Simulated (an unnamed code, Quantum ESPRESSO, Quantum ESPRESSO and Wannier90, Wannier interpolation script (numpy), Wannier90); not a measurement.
# Spin Hall response of 1T NbTe2 monolayer

Aim: the intrinsic spin Hall conductivity of 1T NbTe2 monolayer and its change with filling.

Program: Quantum ESPRESSO and Wannier90. Level of theory: PBE, plane waves, spinors with spin–orbit coupling; Wannier interpolation. Results are calculated unless marked as measured.

Report form: the programs' logs are mostly left out.

## (1) The structure

The cell holds 3 atoms: 1 Nb and 2 Te. Its edges and angles: a = 4.143 Å, b = 4.143 Å, c = 16.490 Å, α = 90.0°, β = 90.0°, γ = 120.0°. own sheet built from covalent radii, 13 A of vacuum; start for a relaxation. Vacuum lies along c.

 

## (2) Coarse relaxation

The built sheet is only a guess, so atoms and in-plane cell are relaxed first, cheaply: no spin–orbit coupling and a coarse mesh. The height of the cell is held.

input.yaml

```yaml
crystal:
  lattice:
    - [4.14344, 0.0, 0.0]
    - [-2.07172, 3.588324, 0.0]
    - [0.0, 0.0, 16.49]
  atoms:
    - { symbol: Nb, position: [0.0, 0.0, 0.5] }
    - { symbol: Te, position: [0.33333333, 0.66666667, 0.60567406] }
    - { symbol: Te, position: [0.66666667, 0.33333333, 0.39432594] }
kpoints:
  mp_grid: { grid: [5, 5, 1] }
scf:
  occupations: { method: fermi_dirac, width: 0.05 }
  max_iter: 100
hamiltonian:
  xc: pbe
relax:
  adjacent_minimum: "off"
  f_tol: 0.05
  max_steps: 40
  cell: { fix: [c, alpha, beta] }
```

Command:

```sh
$ dft run input.yaml --threads 4 --pin off --max-ram 10240MiB --backend cpu --events-out ev --progress --plain --runs-dir out
```

It took 3.2 s on 4 threads of Arm Neoverse V2, shared host; peak memory 0.52 GiB; 10 s of CPU time.

Relaxation path:

```tsv
step	energy less that of the first step (eV)	largest force component (eV/Å)	pressure (GPa)	volume (Å³)
1	0.0000	0.7654	-3.39	245.17
2	-0.4486	0.8413	-0.22	221.31
3	-0.7537	0.0290	-0.63	199.16
4	-0.7661	0.0525	0.54	186.71
5	-0.7758	0.0129	-0.03	191.66
6*	-0.7738	0.0123	-0.03	191.66
```

Relaxation steps marked * repeat the geometry before them on a plane-wave basis chosen anew for their cell, so energy and pressure can jump there.

Forces are held to the 12 operations that the run works with; a distortion that breaks them can't arise in this run.

```tsv
cell as run	before	after	change
a (Å)	4.143	3.663	-11.6 %
b (Å)	4.143	3.663	-11.6 %
```

The atoms that moved most (Å, along periodic axes as changes of fractional coordinates times the final cell, across vacuum about the mean position):

```tsv
atom	dx	dy	dz	length
Te3	0.000	0.000	-0.113	0.113
Te2	0.000	0.000	0.113	0.113
```

Final coordinates:

```cif
data_structure
_symmetry_space_group_name_H-M 'P 1'
_symmetry_Int_Tables_number 1
_cell_length_a 3.6634
_cell_length_b 3.6634
_cell_length_c 16.4900
_cell_angle_alpha 90.000
_cell_angle_beta 90.000
_cell_angle_gamma 120.000
_cell_volume 191.66
loop_
_atom_site_label
_atom_site_type_symbol
_atom_site_fract_x
_atom_site_fract_y
_atom_site_fract_z
_atom_site_occupancy
Nb1 Nb 0.00000 0.00000 0.50000 1
Te2 Te 0.33333 0.66667 0.61254 1
Te3 Te 0.66667 0.33333 0.38746 1
```

## (3) Relaxation

A finer mesh and a tighter force limit finish the relaxation; a new start also renews the basis for the changed cell.

input.yaml

```yaml
crystal:
  lattice:
    - [3.6634473015, 0.0, 0.0]
    - [-1.8317236507, 3.1726384285, 0.0]
    - [0.0, 0.0, 16.49]
  atoms:
    - { symbol: Nb, position: [0.0, 0.0, 0.5] }
    - { symbol: Te, position: [0.3333333333, 0.6666666667, 0.6125420889] }
    - { symbol: Te, position: [0.6666666667, 0.3333333333, 0.3874579111] }
kpoints:
  mp_grid: { grid: [8, 8, 1] }
scf:
  occupations: { method: fermi_dirac, width: 0.05 }
  max_iter: 100
hamiltonian:
  xc: pbe
relax:
  adjacent_minimum: "off"
  f_tol: 0.01
  max_steps: 60
  cell: { fix: [c, alpha, beta] }
```

Run time: 2.6 s. Hardware: 4 threads; peak memory 0.5 GiB; 9.2 s of CPU time.

Relaxation path:

```tsv
step	energy less that of the first step (eV)	largest force component (eV/Å)	pressure (GPa)	volume (Å³)
1	0.0000	0.0440	0.01	191.66
2	0.0003	0.0944	-0.15	190.27
3	-0.0006	0.0038	-0.02	190.78
4*	-0.0005	0.0038	-0.02	190.78
```

Relaxation steps marked * repeat the geometry before them on a plane-wave basis chosen anew for their cell, so energy and pressure can jump there. Relaxation step 2 was tried and not accepted.

Forces are held to the 12 operations that the run works with; a distortion that breaks them can't arise in this run.

```tsv
cell as run	before	after	change
a (Å)	3.663	3.655	-0.2 %
b (Å)	3.663	3.655	-0.2 %
```

Final coordinates:

```xyz
3
Lattice="3.6550 0.0000 0.0000 -1.8275 3.1653 0.0000 0.0000 0.0000 16.4900" Properties=species:S:1:pos:R:3
Nb    0.0000    0.0000    8.2450
Te    0.0000    2.1102   10.1090
Te    1.8275    1.0551    6.3810
```

The relaxations use PAW potentials, the runs below norm-conserving ones.

## (4) SCF on spinors

Without spin–orbit coupling the spin Hall conductivity of a non-magnetic crystal vanishes, so the run uses two-component states. It also sets the energy scale for the windows of the Wannier step.

scf.in

```
&control
  calculation = 'scf', prefix = 'w', outdir = './tmp', pseudo_dir = './pseudo'
/
&system
  ibrav = 0, nat = 3, ntyp = 2
  ecutwfc = 70
  occupations = 'smearing', smearing = 'fd', degauss = 0.003675
  nbnd = 59
  noncolin = .true., lspinorb = .true.
/
&electrons
  conv_thr = 1e-09, mixing_beta = 0.4, mixing_mode = 'plain', electron_maxstep = 100
/
CELL_PARAMETERS angstrom
 3.65500004 -0.00000000 0.00000000
 -1.82750002 3.16532288 0.00000000
 0.00000000 0.00000000 16.49000000
ATOMIC_SPECIES
 Nb 1.0 Nb.upf
 Te 1.0 Te.upf
ATOMIC_POSITIONS crystal
 Nb 0.00000000 0.00000000 0.50000000
 Te 0.33333333 0.66666667 0.61303817
 Te 0.66666667 0.33333333 0.38696183
K_POINTS automatic
 7 7 1 0 0 0
```

Command:

```sh
$ OMP_NUM_THREADS=1 mpirun -n 4 pw.x -nk 4 -in scf.in > scf.out
```

Numbers from this step:

- Fermi energy: 2.449 eV

The run, held to time reversal, converged; its Fermi energy lies at 2.45 eV on this program's zero.

## (5) Reference path

A path that lies mostly off the mesh serves as the test of the interpolation.

bands.in

```
&control
  calculation = 'bands', prefix = 'w', outdir = './tmp', pseudo_dir = './pseudo', verbosity = 'low'
/
&system
  ibrav = 0, nat = 3, ntyp = 2
  ecutwfc = 70
  occupations = 'smearing', smearing = 'fd', degauss = 0.003675
  nbnd = 59
  noncolin = .true., lspinorb = .true.
/
&electrons
  conv_thr = 1e-09, mixing_beta = 0.4, mixing_mode = 'plain', electron_maxstep = 100, diago_full_acc = .true.
/
CELL_PARAMETERS angstrom
 3.65500004 -0.00000000 0.00000000
 -1.82750002 3.16532288 0.00000000
 0.00000000 0.00000000 16.49000000
ATOMIC_SPECIES
 Nb 1.0 Nb.upf
 Te 1.0 Te.upf
ATOMIC_POSITIONS crystal
 Nb 0.00000000 0.00000000 0.50000000
 Te 0.33333333 0.66666667 0.61303817
 Te 0.66666667 0.33333333 0.38696183
K_POINTS crystal_b
4
 0.00000000 0.00000000 0.00000000 10
 0.50000000 -0.00000000 0.00000000 10
 0.33333333 0.33333333 0.00000000 10
 0.00000000 0.00000000 0.00000000 10
```

Command:

```sh
$ OMP_NUM_THREADS=1 mpirun -n 4 pw.x -nk 4 -in bands.in > bands.out
```

## (6) States on the Wannier mesh

This interface needs every point of a uniform mesh, without symmetry, and many empty states for the outer window.

nscf.in

```
&control
  calculation = 'nscf', prefix = 'w', outdir = './tmp', pseudo_dir = './pseudo', verbosity = 'low'
/
&system
  ibrav = 0, nat = 3, ntyp = 2
  ecutwfc = 70
  occupations = 'smearing', smearing = 'fd', degauss = 0.003675
  nbnd = 122
  noncolin = .true., lspinorb = .true.
  nosym = .true., noinv = .true.
/
&electrons
  conv_thr = 1e-09, mixing_beta = 0.4, mixing_mode = 'plain', electron_maxstep = 100, diago_full_acc = .true.
/
CELL_PARAMETERS angstrom
 3.65500004 -0.00000000 0.00000000
 -1.82750002 3.16532288 0.00000000
 0.00000000 0.00000000 16.49000000
ATOMIC_SPECIES
 Nb 1.0 Nb.upf
 Te 1.0 Te.upf
ATOMIC_POSITIONS crystal
 Nb 0.00000000 0.00000000 0.50000000
 Te 0.33333333 0.66666667 0.61303817
 Te 0.66666667 0.33333333 0.38696183
K_POINTS crystal
16
 0.0000000000 0.0000000000 0.0000000000 0.06250000
 0.0000000000 0.2500000000 0.0000000000 0.06250000
 0.0000000000 0.5000000000 0.0000000000 0.06250000
 ... (the rest of the uniform mesh)
```

Command:

```sh
$ OMP_NUM_THREADS=1 mpirun -n 4 pw.x -nk 4 -in nscf.in > nscf.out
```

## (7) Overlaps, projections and spin matrices

Overlaps between neighbouring points give spreads and the position operator; the spin matrices serve the spin current.

pw2wan.in

```
&inputpp
  outdir = './tmp', prefix = 'w', seedname = 'w'
  write_mmn = .true., write_amn = .true., write_spn = .true., spn_formatted = .true.
/
```

Command:

```sh
$ OMP_NUM_THREADS=1 mpirun -n 4 pw2wannier90.x -in pw2wan.in > pw2wannier90.out
```

## (8) Wannier90

The subspace is chosen for smoothness across the zone with the frozen states kept; with no localisation steps the functions are the projections of the trial orbitals on that subspace.

w.win

```
num_wann = 28
num_bands = 94
exclude_bands = 1-28
dis_win_max = 20.59
dis_froz_max = 5.45
dis_num_iter = 100
dis_conv_tol = 1e-7
dis_mix_ratio = 0.8
num_iter = 0
conv_tol = 1e-6
conv_window = 4
num_print_cycles = 50
guiding_centres = true
spinors = true
spn_formatted = true
write_u_matrices = true
begin projections
f=0.000000,0.000000,0.500000:s;d
f=0.333333,0.666667,0.613038:s;p
f=0.666667,0.333333,0.386962:s;p
end projections
begin unit_cell_cart
ang
 3.65500004 -0.00000000 0.00000000
 -1.82750002 3.16532288 0.00000000
 0.00000000 0.00000000 16.49000000
end unit_cell_cart
begin atoms_frac
Nb 0.00000000 0.00000000 0.50000000
Te 0.33333333 0.66666667 0.61303817
Te 0.66666667 0.33333333 0.38696183
end atoms_frac
mp_grid = 4 4 1
begin kpoints
 0.0000000000 0.0000000000 0.0000000000
 0.0000000000 0.2500000000 0.0000000000
 0.0000000000 0.5000000000 0.0000000000
 ... (the rest of the uniform mesh)
end kpoints
```

Command:

```sh
$ OMP_NUM_THREADS=1 mpirun -n 4 wannier90.x w > wannier90.out
```

This step gave:

* gauge-invariant spread: 42.72 Å²
* diagonal spread: 0.1344 Å²
* off-diagonal spread: 13.59 Å²
* total spread: 56.44 Å²

## (9) Check of the interpolation

Before any sum the model is held against the path.

w.win

```
(the same file with)
geninterp = true
```

Command:

```sh
$ OMP_NUM_THREADS=1 postw90.x w > geninterp.out
```

Wannier model against the run's bands. The electronic bands at the labelled points (eV, zero at the Fermi level; # counts the bands kept):

```tsv
point	#11	#12	#13	#14	#15	#16	#17	#18
Γ	0.10	0.10	0.10	0.10	0.75	0.75	1.49	1.49
halfway	-0.68	-0.68	-0.53	-0.53	1.07	1.07	1.54	1.54
M	-1.03	-1.03	-0.55	-0.55	1.53	1.53	1.96	1.96
halfway	-2.00	-1.99	0.10	0.10	1.46	1.46	1.82	1.83
K	-2.53	-2.52	0.90	0.90	1.05	1.06	1.35	1.37
halfway	-1.17	-1.16	0.10	0.11	0.70	0.71	1.60	1.60
Γ	0.10	0.10	0.10	0.10	0.75	0.75	1.49	1.49
```

The same for DFT:

```tsv
point	#11	#12	#13	#14	#15	#16	#17	#18
Γ	0.10	0.10	0.10	0.10	0.75	0.75	1.49	1.49
M	-1.03	-1.03	-0.55	-0.55	1.53	1.53	1.96	1.96
K	-2.56	-2.56	0.92	0.92	1.05	1.05	1.34	1.34
Γ	0.10	0.10	0.10	0.10	0.75	0.75	1.49	1.49
```

Read from the output:

| Item | Value |
| --- | --- |
| miss along the path near the Fermi energy, r.m.s. | 0.0234 eV |
| miss along the path near the Fermi energy, largest | 0.0751 eV |

## (10) Interpolation on dense meshes

Now the model is summed over the zone. Several meshes show the convergence; the finer ones use the symmetry of the state to skip equivalent points.

A script takes Wannier90's subspace and gauge as they are, with no iterations of its own, and reads the exact spin matrices. Pairs of states closer than 0.02 eV are damped in the spin and orbital sums (the key broadening serves the optics alone). Meshes are rounded to multiples of the Wannier mesh, and the results are averaged over the point group, which imposes its zeros and equalities. The cell holds 16.5 Å along the normal, vacuum included. Logs give S/cm of that cell; tables and results give the sheet's conductance, and components with a current or field along the normal have no meaning.

berry.in

```
seed = w
model = wannier90
reduce_mesh = true
fermi_energy = 2.44873
temperature = 100
threads = 4
electrons = 17
meshes = 52 52 1  112 112 1  164 164 1
outer_window = -10.23 20.59
frozen_window = -10.23 5.45
broadening = 0.1
```

Command:

```sh
$ python berry.py berry.in
```

Run time: 3.4 s. Hardware: 4 threads; peak memory 0.14 GiB; 11 s of CPU time.

Counting electrons on the dense mesh moves the Fermi energy by -81 meV from the typed one; the mesh and smearing of the self-consistent run and the miss of the model all enter. All sums of the script use the moved value.

The model follows the run's bands within 1.5 eV of the Fermi energy to 23 meV r.m.s. and 75 meV at worst, inside the 50 and 400 meV that were set as limits.

On the meshes from coarse to fine the spin Hall component z:xy at 100 K reads -0.266, -0.265 and -0.270 (hbar/e) e²/h. The last step changes it by about 2 %, so at the Fermi energy the sum has settled for this model.

T = 100 K, mesh [164, 164, 1]. Spin Hall conductivity, z:xy against shift of the Fermi energy, zero at the neutral filling:

```tsv
shift of the Fermi energy (eV)	spin Hall conductivity, z:xy ((hbar/e) e²/h)
-1.50	-1.05
-1.40	-0.958
-1.35	-0.867
-1.25	-0.67
-1.20	-0.593
-1.10	-0.471
-1.00	-0.375
-0.95	-0.338
-0.85	-0.298
-0.75	-0.376
-0.70	-0.552
-0.60	-1.81
-0.55	-1.68
-0.45	-0.742
-0.35	-0.673
-0.30	-0.725
-0.20	-0.634
-0.10	-0.095
-0.05	-0.201
0.00	-0.27
0.05	-0.243
0.10	-0.212
0.20	-0.169
0.30	-0.207
0.35	-0.235
0.45	-0.315
0.55	-0.464
0.60	-0.593
0.70	-1.10
0.75	-1.46
0.85	-1.01
0.95	-0.382
1.00	-0.099
1.10	0.007
1.20	-1.32
1.25	-1.40
1.35	-1.09
1.40	-0.179
1.50	1.30
```

The orbital current is built from atom-centred L of all projected shells; its size, and at times its sign, hang on that choice and on the model.

T = 100 K, mesh [164, 164, 1]. The orbital Hall conductivity, z:xy by shift of the Fermi energy, zero at the neutral filling:

shift of the Fermi energy (eV), orbital Hall conductivity, z:xy ((hbar/e) e²/h) and a bar from the least value:
```
    -1.50       5.64 #######################
    -1.40       5.77 #######################
    -1.35       5.74 #######################
    -1.25       5.57 #######################
    -1.20       5.50 ######################
    -1.10       5.42 ######################
    -1.00       5.51 #######################
    -0.95       5.81 #######################
    -0.85       6.49 #########################
    -0.75       7.22 ###########################
    -0.70       7.71 ############################
    -0.60       8.42 ##############################
    -0.55       7.32 ###########################
    -0.45       3.60 ##################
    -0.35       2.54 ###############
    -0.30       2.32 ##############
    -0.20       1.92 #############
    -0.10       1.09 ###########
    -0.05       0.59 ##########
     0.00       0.24 #########
     0.05       0.03 ########
     0.10      -0.14 ########
     0.20      -0.45 #######
     0.30      -0.82 ######
     0.35      -1.03 ######
     0.45      -1.53 ####
     0.55      -2.18 ###
     0.60      -2.58 ##
     0.70      -3.22 
     0.75      -2.81 #
     0.85       0.96 ###########
     0.95       1.86 #############
     1.00       1.59 ############
     1.10       1.23 ###########
     1.20       1.95 #############
     1.25       2.40 ##############
     1.35       3.44 #################
     1.40       4.03 ###################
     1.50       3.98 ###################
```

## (11) By hand

The log gives -63.4 (ħ/e) × S/cm for a cell 16.49 Å high. A sheet's conductance is that value times the height: -63.4 S/cm × 16.49×10⁻⁸ cm = -1.045×10⁻⁵ S. One quantum is e²/h = 3.874×10⁻⁵ S, so the sheet carries -0.270 (ħ/e) × e²/h, whatever the vacuum.

## (12) Results

| Item | Value |
| --- | --- |
| spin Hall conductivity z:xy (spin:current,field) at 100 K | -0.27 (hbar/e) e²/h |
| orbital Hall conductivity z:xy at 100 K, atom-centred L of all projected shells | 0.238 (hbar/e) e²/h |
| Wannier functions | 28, miss along the path 23 meV r.m.s. near the Fermi energy |

What this shows: The spin Hall conductivity z:xy is -0.27 (hbar/e) e²/h. Only the intrinsic part is computed; wherever there are carriers, scattering adds side-jump and skew parts of either sign.

[Logs and program files are shortened in this print: banners, set-up blocks, solver, clock and traceback lines can be left out without a mark of their own.]

[Logs are printed without paths, hosts, clocks, repeated set-up lines and the standing remarks that a program may print on its own settings, such as how far it seeks lower states.]

[Hosts, paths, dates, database ids (printed as entryN), source tags and the programs' standing remarks are cut or masked in the printed files.]

[Where a cell is said to come from a database of computed structures, the database is the Materials Project.]

[Lattice constants of own cells that a recipe calls measured were typed without a cited source.]

[This study's Quantum ESPRESSO runs used version 7.5.]
